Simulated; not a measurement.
# PtSe2/PtSe2 (1T bilayer): band edges against the vacuum level

Aim: where the band edges of PtSe2/PtSe2 (1T bilayer) lie below the vacuum, level by level.

Calculated with an electronic-structure code; density functionals and G0W0, plane waves, PAW, Coulomb interaction cut off across the vacuum.

## (1) Set-up

The cell holds 6 atoms: 2 Pt and 4 Se. Its edges and angles: a = 3.710 Å, b = 3.710 Å, c = 39.600 Å, α = 90.0°, β = 90.0°, γ = 120.0°. Regions: layer 1 (PtSe2), 3 atoms (1 Pt and 2 Se); layer 2 (PtSe2), 3 atoms (1 Pt and 2 Se). Vacuum lies along c.

The structure was relaxed with PBE-D3(BJ). The runs that relaxed it are not among those shown. Spin-orbit coupling is left out unless a step names it. The default PAW set here is soft_2. Its files were made with PBE. The Coulomb interaction is cut off across the vacuum.

## (2) PBE, 6×6×1 mesh

Levels along a band path, at the cheap level, show where the edges lie and whether the meshes to come will hold them.

This step: DFT, PBE, plane waves, PAW.

The input, input.yaml:

```yaml
crystal:
  lattice:
    - [3.7095733006, 0.0, 0.0]
    - [-1.8547866503, 3.2125847155, 0.0]
    - [0.0, 0.0, 39.6]
  atoms:
    - { symbol: Pt, position: [0.0, 0.0, 0.429850082] }
    - { symbol: Se, position: [0.3333333333, 0.6666666667, 0.4631258126] }
    - { symbol: Se, position: [0.6666666667, 0.3333333333, 0.3963541962] }
    - { symbol: Pt, position: [0.3333333333, 0.6666666667, 0.570149918] }
    - { symbol: Se, position: [0.6666666667, 0.3333333333, 0.6036458038] }
    - { symbol: Se, position: [0.0, 0.0, 0.5368741874] }
  periodic: [true, true, false]
kpoints:
  mp_grid: { grid: [6, 6, 1] }
  band_path:
    path:
      - [0, 0, 0]
      - [0.5, 0, 0]
      - [0.3333333333333, 0.3333333333333, 0]
      - [0, 0, 0]
    npoints: 10
hamiltonian:
  xc: pbe
scf:
  occupations: { method: fermi_dirac, width: 0.02 }
  n_extra_bands: 6
output:
  eigenvalues: true
  write_density: true
  write_potential: true
  elf: true
  volumetric_format: npy
```

Command:

```sh
$ dft run input.yaml --threads 8 --pin off --max-ram 17510MiB --backend cpu --events-out ev --progress --plain --runs-dir out
```

Numbers of over 12 decimals in the logs are rounded to 6 here.

Output:

```text
scf.n_extra_bands = 6 over 50 filled bands (N_el = 100.0): the run solves 56 bands
Engine: dft, aarch64-unknown-linux-gnu
Pseudopotentials: kind: paw
Pseudopotential: Pt, paw, valence charge 18, recommended cutoff 420 eV (normal), Pt.paw
Pseudopotential: Se, paw, valence charge 16, recommended cutoff 420 eV (normal), Se.paw
Functional definition: PBE
  parameter kappa = 0.804
  parameter beta = 0.066725
  exchange = pbe_x(kappa = kappa, mu = beta*pi^2/3)
  correlation = pbe_c(beta = beta)
Crystal: 6 atoms, lattice volume = 471.926 Å³
Basis set: ecut = 420 eV, 9289 PW (Γ)
Bands: 56, of which v1, the nominal top of the filled ones, is band 50 counted from 1 (49 counted from 0)
Symmetry: 12 space group operations
Space group: P-3m1 (ITA 164), of the structure as read, at distance tolerance 7.8e-5 Å
k-points: 7 of 36
Non-local potential: Pt, projectors of the file, l = 0: 3, l = 1: 2, l = 2: 2, l = 3: 1
Non-local potential: Se, projectors of the file, l = 0: 2, l = 1: 2, l = 2: 3, l = 3: 1
PAW form: soft (Blöchl's): semilocal exchange-correlation on the pseudo side does not see the compensation charge
PAW one-centre angular grid: Pt, 590 points (default); XC on 64 Gauss nodes
PAW one-centre angular grid: Se, 590 points (default); XC on 64 Gauss nodes
Initial density: superposition of atomic densities (neutral atoms: chi_scale 0, normalization atom), corrected by the library's trained network
Initial wavefunctions: pseudopotential atomic-orbital guess
Functional: x = pbe(κ = 0.804, μ = 0.219515), c = pbe(β = 0.066725)
SCF iter   1: F=—  HF=-46924.651921 eV  |F-HF|=—  |Δ(HF+E_count)|=         —  Δρ=1.71e-3  dr2=3.52e-2  ethr=1.77e-3  ⟨swp⟩=13.1  Hψ=2152  notcnv=0
preconditioner: auto → Resta (q_TF=auto, 2.107 Å⁻¹)  ε∞=3.0  [insulator: Δε(μ)=0.966 eV  Ē_g=7.990 eV  σ=0.020 eV  W_gap=1.00  n_scr=80 (ndim 8)  ℏωp=11.3 eV  f_vac=0.710  D(μ)=0.00/eV (n_scr^D=0)  ε∞_Penn≈3.0  vacuum switching on, ρ_ref=4.6e-3 e/Å³]
SCF iter   2: F=—  HF=-46924.642371 eV  |F-HF|=—  |Δ(HF+E_count)|=   9.55e-3  Δρ=1.41e-3  dr2=5.37e-2  ethr=3.52e-5  ⟨swp⟩=4.1  Hψ=1052  notcnv=0  defer=12
SCF iter   3: F=—  HF=-46924.638412 eV  |F-HF|=—  |Δ(HF+E_count)|=   3.96e-3  Δρ=5.33e-4  dr2=3.81e-3  ethr=3.52e-5  ⟨swp⟩=3.1  Hψ=532  notcnv=0  defer=12
SCF iter   4: F=—  HF=-46924.638607 eV  |F-HF|=—  |Δ(HF+E_count)|=   1.95e-4  Δρ=3.83e-4  dr2=9.72e-4  ethr=3.81e-6  ⟨swp⟩=3.0  Hψ=651  notcnv=0  defer=12
SCF iter   5: F=—  HF=-46924.638617 eV  |F-HF|=—  |Δ(HF+E_count)|=   9.52e-6  Δρ=7.25e-5  dr2=2.58e-5  ethr=9.72e-7  ⟨swp⟩=3.0  Hψ=595  notcnv=0  defer=12
SCF iter   6: F=—  HF=-46924.638736 eV  |F-HF|=—  |Δ(HF+E_count)|=   1.19e-4  Δρ=2.79e-5  dr2=5.05e-6  ethr=2.58e-8  ⟨swp⟩=3.7  Hψ=913  notcnv=0  defer=12
SCF iter   7: F=—  HF=-46924.638744 eV  |F-HF|=—  |Δ(HF+E_count)|=   7.55e-6  Δρ=7.96e-6  dr2=4.42e-7  ethr=5.05e-9  ⟨swp⟩=2.9  Hψ=624  notcnv=0  defer=12
SCF iter   8: F=-46924.638745 eV  HF=-46924.638745 eV  |F-HF|=1.29e-7  |Δ(HF+E_count)|=   8.14e-7  Δρ=2.79e-6  dr2=3.42e-8  ethr=1.00e-10  ⟨swp⟩=14.3  Hψ=1538  notcnv=0
SCF 1 converged in 8 iterations: F = -46924.638745 eV  dr2 = 3.42e-8
[...]
NSCF: frozen V_eff on 31 k-points
WARN: The output density's exchange-correlation potential varies sharply where the density is thin. Do not read a vacuum level from v_tot or v_xc, or from such a field of the output density. On a cell that repeats whose density bears no net charge and no dipole along the vacuum's axis use v_es (v_loc + v_h of the components); under efield.dipole_correction with no amplitude use v_es + v_field, which holds any externa [...]
SCF converged after 8 iterations
Free energy (F): -46924.638745 eV
Harris-Foulkes:  -46924.638745 eV  (|F-HF|=1.29e-7)
Internal energy: -46924.638745 eV  (E = F + TS)
E sigma→0 (E₀):  -46924.638745 eV
Fermi energy:    -4.746281 eV
--- Per-component energies (eV) ---
  E_band       = -3696.376784
  E_kinetic    = 1747.537286
  E_local      = -503256.219017  (includes V_loc(G=0)·N_el)
  E_nonlocal   = -1981.784931
  E_hartree    = 250249.048293
  E_xc         = -940.142641
  E_vxc        = -998.055788  (∫ρ·V_xc dr)
  E_paw        = -26555.395308  (= ΣΔE_a)
  E_vpaw       = 294.068598  (= ΣTr[D̂ρ^β])
  E_aug_tail   = -0.001962  (compensation charges beyond the density's cutoff)
  E_ewald      = 233812.319536
  E_smearing   = -0.000000  (= −TS)
  E_closure    = 0.000000  (closes the sum)
  Σ components = -46924.638745   (vs F -46924.638745, Δ=0.00e0)
--- Band table (eV; the first three rows and the last of 7) ---
  k-point 0: bands = [... 46 lower, -5.7700, -5.6292, -5.6292, -5.5022, -2.7943, -2.7943, -2.6659, -2.6659, ... 2 higher]
  k-point 1: bands = [... 46 lower, -5.8695, -5.8481, -5.6824, -5.2336, -4.0925, -3.7960, -3.1546, -2.9414, ... 2 higher]
  k-point 2: bands = [... 46 lower, -6.6058, -6.4919, -6.4482, -6.0836, -4.1517, -3.4432, -3.2568, -2.9452, ... 2 higher]
  k-point 6: bands = [... 46 lower, -6.7213, -6.6177, -6.6167, -6.6167, -4.2793, -3.9179, -3.9179, -3.5480, ... 2 higher]
```

The job ended after 3.8 s (8 threads of Arm Neoverse V2, shared host; peak memory 1.4 GiB; 29 s of CPU time).

This step gave:

| Item | Value |
| --- | --- |
| filled bands | 50 |
| gap | 0.6602 eV |
| valence top at | k = (0.067, 0.067, 0.000) |
| conduction bottom at | k = (0.250, 0.000, 0.000) |
| least direct gap | 1.104 eV |
| cell height | 39.6 Å |
| thickness between outer atoms | 8.209 Å |
| ionisation potential (top face) | 5.137 eV |
| electron affinity (top face) | 4.477 eV |

The gap is indirect, with the least direct gap 0.44 eV higher.

Planar mean of the electrostatic potential energy against height above the sheet's middle:

| height above the sheet's middle (Å) | planar mean of the electrostatic potential energy (eV) |
| --- | --- |
| -8.0 | -8.5e-4 |
| -7.5 | -0.00292 |
| -7.0 | -0.0113 |
| -6.5 | -0.0441 |
| -6.0 | -0.176 |
| -5.5 | -0.748 |
| -5.0 | -3.33 |
| -4.5 | -7.46 |
| -4.0 | -8.92 |
| -3.5 | -12.6 |
| -3.0 | -17.2 |
| -2.5 | -16.9 |
| -2.0 | -12.0 |
| -1.5 | -8.80 |
| -1.0 | -7.26 |
| -0.5 | -2.92 |
| 0.0 | -1.21 |
| 0.5 | -2.92 |
| 1.0 | -7.26 |
| 1.5 | -8.80 |
| 2.0 | -12.0 |
| 2.5 | -16.9 |
| 3.0 | -17.2 |
| 3.5 | -12.6 |
| 4.0 | -8.92 |
| 4.5 | -7.46 |
| 5.0 | -3.33 |
| 5.5 | -0.748 |
| 6.0 | -0.176 |
| 6.5 | -0.0441 |
| 7.0 | -0.0113 |
| 7.5 | -0.00292 |
| 8.0 | -8.5e-4 |

## (3) HSE06, 6×6×1 mesh

HSE06 mixes in a quarter of exact exchange at short range. Exchange couples all pairs of k points, which makes a full band path dear, so levels are read on the mesh and at chosen points.

This step: DFT, HSE06, plane waves, PAW.

Edit input.yaml of step 2 so:

```diff
@@ -17,11 +17,13 @@
     path:
-      - [0, 0, 0]
-      - [0.5, 0, 0]
-      - [0.3333333333333, 0.3333333333333, 0]
-      - [0, 0, 0]
-    npoints: 10
+      - [0.0, 0.0, 0.0]
+      - [0.5, 0.0, 0.0]
+      - [0.3333333333, 0.3333333333, 0.0]
+      - [0.0666666667, 0.0666666667, 0.0]
+      - [0.25, 0.0, 0.0]
+      - [0.2, 0.0, 0.0]
+    npoints: 1
 hamiltonian:
-  xc: pbe
+  xc: hse06
 scf:
-  occupations: { method: fermi_dirac, width: 0.02 }
+  occupations: { method: fixed }
   n_extra_bands: 6
@@ -29,5 +31 @@
   eigenvalues: true
-  write_density: true
-  write_potential: true
-  elf: true
-  volumetric_format: npy
```

Output:

```text
[...]
davidson cushion auto → on  (no smearing: the cushion is to keep the highest requested band from converging to the state above it; pin scf.eigensolver.cushion to override)
Crystal: 6 atoms, lattice volume = 471.926 Å³
Basis set: ecut = 420 eV, 9289 PW (Γ)
Bands: 56, of which v1, the nominal top of the filled ones, is band 50 counted from 1 (49 counted from 0)
[... 1 set-up line left out ...]
[...]
k-points: 7 of 36
[...]
SCF iter   1: F=—  HF=-46924.654422 eV  |F-HF|=—  |Δ(HF+E_count)|=         —  Δρ=3.00e-3  dr2=7.04e-2  ethr=1.77e-3  ⟨swp⟩=10.6  Hψ=1721  notcnv=0
[...]
SCF iter   6: F=-46924.647687 eV  HF=-46924.647673 eV  |F-HF|=1.40e-5  |Δ(HF+E_count)|=   1.43e-4  Δρ=5.06e-5  dr2=5.67e-6  ethr=1.41e-7  ⟨swp⟩=4.9  Hψ=1137  notcnv=0  defer=6
SCF 1 stopped early in 6 iterations: F = -46924.647687 eV  dr2 = 5.67e-6
[...]
NSCF: frozen V_eff on 6 k-points
hybrid SCF converged: 2 outer / 11 inner (+6 warm-up), last move |dexx| = 7.32e-6 eV, tail = 3.20e-7 eV
Stability not checked: this state was not tested for a lower state beside it, because the functional holds exact exchange (a hybrid, or Hartree-Fock), whose exchange loop this test does not read (fock_operator; see scf.lower_state_search)
Free energy (F): -46935.131562 eV
Frozen-core exchange: fock
[...]
Internal energy: -46935.131562 eV  (E = F + TS)
E sigma→0 (E₀):  -46935.131562 eV
Fermi energy:    -5.707467 eV
[...]
--- Band table (eV; the first three rows and the last of 7) ---
  k-point 0: bands = [... 46 lower, -6.2366, -6.0809, -6.0809, -5.8916, -2.6156, -2.6156, -2.4744, -2.4744, ... 2 higher]
  k-point 1: bands = [... 46 lower, -6.4692, -6.4130, -6.2294, -5.7075, -4.0026, -3.6916, -2.9733, -2.7366, ... 2 higher]
  k-point 2: bands = [... 46 lower, -7.3281, -7.1856, -7.1462, -6.7116, -4.0359, -3.2798, -3.0680, -2.7183, ... 2 higher]
  k-point 6: bands = [... 46 lower, -7.6806, -7.5616, -7.5306, -7.5306, -4.1620, -3.7523, -3.7523, -3.3379, ... 2 higher]
  the weakly bound empty levels are not read free of the cell's end (exact_exchange)
```

It took 2.1 min on 8 threads; peak memory 8.4 GiB.

This step gave:

```yaml
gap: 1.192 eV
valence_top_at: k = (0.067, 0.067, 0.000)
conduction_bottom_at: k = (0.250, 0.000, 0.000)
least_direct_gap: 1.680 eV
cell_height: 39.6 Å
thickness_between_outer_atoms: 8.209 Å
ionisation_potential_top_face: 5.582 eV
electron_affinity_top_face: 4.390 eV
exact_exchange_fraction: 0.25
```

The gap stands +0.53 eV against PBE.

## (4) G0W0@PBE, 331 bands, 6×6×1 mesh

Now the one-shot GW correction: screening in the RPA, then the self-energy of the levels asked for.

This step: G0W0 on PBE, plane waves, PAW.

Edit input.yaml of step 3 so:

```diff
@@ -15,17 +15,11 @@
   mp_grid: { grid: [6, 6, 1] }
-  band_path:
-    path:
-      - [0.0, 0.0, 0.0]
-      - [0.5, 0.0, 0.0]
-      - [0.3333333333, 0.3333333333, 0.0]
-      - [0.0666666667, 0.0666666667, 0.0]
-      - [0.25, 0.0, 0.0]
-      - [0.2, 0.0, 0.0]
-    npoints: 1
 hamiltonian:
-  xc: hse06
+  xc: pbe
 scf:
   occupations: { method: fixed }
-  n_extra_bands: 6
-output:
-  eigenvalues: true
+gw:
+  n_empty_bands: 281
+  ecut_chi: 41
+  qp_bands: [v2, c2]
+  qp_kpoints: band_edges
+  screening: { model: contour_deformation }
```

Output:

```text
[...]
Crystal: 6 atoms, lattice volume = 471.926 Å³
Basis set: ecut = 420 eV, 9289 PW (Γ)
Bands: 60, of which v1, the nominal top of the filled ones, is band 50 counted from 1 (49 counted from 0)
[... 1 set-up line left out ...]
[...]
k-points: 7 of 36
[...]
1    52     -3.7959   -16.2310    -2.4012   -19.2883  0.7220    -3.1143    -3.1398  root
[...]
6    49     -6.6166   -24.8686     3.6144   -21.2628  0.6978    -6.6080    -6.6080  root
     6    50     -6.6166   -24.8686     3.6144   -21.2628  0.6978    -6.6080    -6.6080  root
     6    51     -4.2792   -15.3491    -2.5719   -18.5246  0.7261    -3.6596    -3.6756  root
     6    52     -3.9178   -15.9310    -2.7307   -19.3375  0.7171    -3.2156    -3.2420  root
[key lines of the parts left out:]
SCF converged after 8 iterations
Free energy (F): -46924.638745 eV
Fermi energy:    -5.233548 eV
```

Run time: 70 s. Hardware: 8 threads; peak memory 3.9 GiB.

This step gave:

```yaml
bands_summed: 331
plane_waves_in_the_screening_matrix: 239
g0w0_gap_on_the_mesh: 1.435 eV
k_of_the_valence_top: 0, 0.1667, 0
k_of_the_conduction_bottom: 0.3333, 0.3333, 0
starting_gap_on_the_mesh: 0.9544 eV
least_direct_g0w0_gap_on_the_computed_points: 1.647 eV
```

The gap on the mesh goes from 0.95 eV to 1.44 eV, a correction of +0.48 eV. Between the two edge states, bare exchange in place of the xc potential would open the gap by 4.79 eV, and correlation takes back 4.31 eV. The start differs from the 0.66 eV found before because this mesh misses an edge.

## (5) G0W0@PBE, 746 bands, 6×6×1 mesh

Bands and screening cutoff are moved together, since each hides the error of the other.

Edit input.yaml of step 4 so:

```diff
@@ -19,5 +19,6 @@
   occupations: { method: fixed }
+  convergence: { dr2_threshold: 1.0e-10 }
 gw:
-  n_empty_bands: 281
-  ecut_chi: 41
+  n_empty_bands: 696
+  ecut_chi: 75.0
   qp_bands: [v2, c2]
```

Output:

```text
[...]
Crystal: 6 atoms, lattice volume = 471.926 Å³
Basis set: ecut = 420 eV, 9289 PW (Γ)
Bands: 60, of which v1, the nominal top of the filled ones, is band 50 counted from 1 (49 counted from 0)
[... 1 set-up line left out ...]
[...]
k-points: 7 of 36
[...]
1    52     -3.7960   -16.2310    -2.6606   -19.2883  0.7169    -3.3918    -3.3993  root
[...]
6    49     -6.6167   -24.8686     3.3633   -21.2628  0.6925    -6.8621    -6.8592  root
     6    50     -6.6167   -24.8686     3.3633   -21.2628  0.6925    -6.8621    -6.8592  root
     6    51     -4.2793   -15.3493    -2.8136   -18.5247  0.7215    -3.9125    -3.9174  root
     6    52     -3.9179   -15.9310    -2.9813   -19.3376  0.7123    -3.4843    -3.4926  root
[key lines of the parts left out:]
SCF converged after 10 iterations
Free energy (F): -46924.638745 eV
Fermi energy:    -5.233655 eV
```

It took 5.7 min on 8 threads; peak memory 11 GiB.

This step gave:

```
bands summed                                 : 746
plane waves in the screening matrix          : 745
G0W0 gap on the mesh                         : 1.510 eV
k of the valence top                         : 0, 0.1667, 0
k of the conduction bottom                   : 0.3333, 0.3333, 0
starting gap on the mesh                     : 0.9544 eV
least direct G0W0 gap on the computed points : 1.715 eV
```

Against the run with 6×6×1 mesh, 281 empty bands, screening to 41 eV, the gap moves by +0.08 eV.

## (6) Edges on one scale

Energies in eV below the vacuum level of the top face. Times are wall times on 8 threads of Arm Neoverse V2, shared host, good to a factor of about two.

| level | mesh | ionisation potential | electron affinity | difference | time |
| --- | --- | --- | --- | --- | --- |
| PBE | 6×6×1 | 5.14 | 4.48 | 0.66 | 3.8 s |
| HSE06 | 6×6×1 | 5.58 | 4.39 | 1.19 | 2.1 min |
| G0W0@PBE, 331 bands | 6×6×1 | 5.11 | 3.68 | 1.44 | 70 s |
| G0W0@PBE, 746 bands | 6×6×1 | 5.43 | 3.92 | 1.51 | 5.7 min |

## (7) What came out

```
PBE                                           : IP 5.14 eV, EA 4.48 eV
HSE06                                         : IP 5.58 eV, EA 4.39 eV
G0W0@PBE, 746 bands (short of the band limit) : IP 5.43 eV, EA 3.92 eV
estimated G0W0 limit                          : IP 5.68 eV, EA 4.11 eV
known limits                                  : not at the basis limit; coarse mesh for a sheet; no spin polarisation; d states lean on the start; no spin-orbit coupling
```

What this shows: From 331 to 746 bands the ionisation potential grows by +0.32 eV while the gap changes by +0.08 eV. A line in one over the bands estimates limits of 5.68 eV and 4.11 eV. The 6×6×1 mesh misses a band edge: over a band path and the mesh of a run apart the PBE gap is 0.66 eV, so the G0W0 gap over the zone may lie about 0.29 eV below its value on the mesh. Absolute G0W0 levels, the valence edge above all, usually converge more slowly with bands than the gap, and all values hold for this one mesh. The mesh in the plane is coarse for a sheet; gap and any exciton binding can still move on denser ones. The runs have no spin polarisation. For a closed low-spin shell that is the natural state; where a d or f shell is open it is a constraint, and the gap is then not the crystal's own. With d states at the gap, one-shot GW leans hard on its start. The many-body steps are scalar-relativistic: spin-orbit coupling is not in them.

[Paths, hosts, dates, memory and timing lines, banners, echoed tables and standing remarks are left out of the program output.]

[Logs are printed without paths, hosts, clocks, repeated set-up lines and the standing remarks that a program may print on its own settings, such as how far it seeks lower states.]

[Runs of the session that timed out or met a known fault of the program may be left out.]

[Cells called generated may have been cut or substituted from an entry of the Crystallography Open Database or the Materials Project.]

[Hosts, paths, dates, database ids (printed as entryN), source tags and the programs' standing remarks are cut or masked in the printed files.]
